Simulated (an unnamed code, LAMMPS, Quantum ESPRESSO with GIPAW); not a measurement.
# From local structure to NMR parameters in P4AlNa3Li3F9O10

The model is a fluorophosphate glass of 30 atoms, P4AlNa3Li3F9O10, relaxed by DFT.

```tsv
atom	surroundings	further	mean bond (Å)	bridge angle (°)
P1	Q3	O4; next 1 Al, 2 P	1.565	134
P2	Q2	F2O2; next 1 Al, 1 P	1.529	127
P3	P[5]	FO4; next 3 P	1.659	132
P4	Q3	O4; next 1 Al, 2 P	1.562	129
Na6	Na[5]	F2O3	2.513	-
Na7	Na[4]	F3O	2.363	-
Na8	Na[6]	F3O3	2.442	-
Li9	Li[5]	F4O	2.051	-
Li10	Li[4]	F4	1.941	-
Li11	Li[4]	F3O	1.951	-
```

Q: Estimate the NMR parameters of these atoms (PBE; GIPAW shieldings, PAW field gradients).

Reference lines, from the same functional and files: 7Li: δ = (88.02 − σ), zero at aqueous Li+, fitted to 7 measured sites in Li2CO3, Li2O, Li2S, Li2Si2O5, Li3PO4, LiF and SrLi2SiO4, with a scatter of 0.56 ppm (standard error over the points kept); 23Na: δ = (558.5 − σ) / 1.367, zero at aqueous Na+, fitted to 5 measured sites in Na2S, Na2Si2O5, NaCl, NaF and NaOH, with a scatter of 2.9 ppm (standard error over the points kept). Those crystals were relaxed in atoms and cell by the unnamed code on the PAW set used for this model (soft_1). The σ that goes into the lines is σ_iso plus the shape term of a spherical sample, 6.2 ppm here. No line is used for 19F: its fit to 4 measured sites scatters by 11 ppm, over our bar. Of the shifts, all of 23Na (fitted from 7.17 to 49.8 ppm) lie beyond the fitted range, where the error can exceed the scatter.

σ_iso holds no macroscopic shape term. C_Q is for 7Li and 23Na.

```tsv
atom	σ_iso (ppm)	span (ppm)	δ_iso (ppm)	C_Q (MHz)	η_Q
P1	308.6	286.6	-	-	-
P2	293.4	184.0	-	-	-
P3	353.4	353.1	-	-	-
P4	300.4	249.1	-	-	-
Na6	565.2	35.2	-9.5	-4.01	0.65
Na7	563.6	38.8	-8.3	5.07	0.50
Na8	557.7	25.5	-4.0	3.50	0.31
Li9	82.35	9.5	-0.58	-0.244	0.28
Li10	82.69	11.2	-0.92	-0.150	0.23
Li11	82.71	7.0	-0.94	-0.105	0.93
```

The mean 31P shift (read from the shieldings) (their first shells also differ in F and O) falls with the number of bridging anions, by 11 ppm per bridge from Q2 to Q3, the order on which Qn assignments rest, though with so few atoms angles weigh in as well. A cell this small, quenched at 10 K/ps, samples local units but gives no reliable shares of them. Strain and the lack of motion tend to raise the couplings of tetrahedral and modifier sites above measured ones. The k mesh (2×2×2, shifted) is coarse and was not converged for this cell.

Measured cost of this study's runs, whether or not they are used above (PBE, Na3Li3AlP4O10F9, 30 atoms, k-mesh 2×2×2), on shared hosts:

| program | run | cutoff | hardware | wall time |
| --- | --- | --- | --- | --- |
| unnamed code | SCF and fields at the nuclei | 420 eV | 4 threads of Arm Neoverse V1 | 15 s |

Each time is that of one step. Some steps read the files of earlier runs, which need not all be listed here.

[Logs are printed without paths, hosts, clocks, repeated set-up lines and the standing remarks that a program may print on its own settings, such as how far it seeks lower states.]

[Hosts, paths, dates, database ids (printed as entryN), source tags and the programs' standing remarks are cut or masked in the printed files.]

[Where a shifted k mesh is named, it is that of the shielding runs; field gradients and relaxations by the unnamed code can have run on the unshifted mesh.]

[This study's Quantum ESPRESSO runs used a patched development version (8.0dev).]
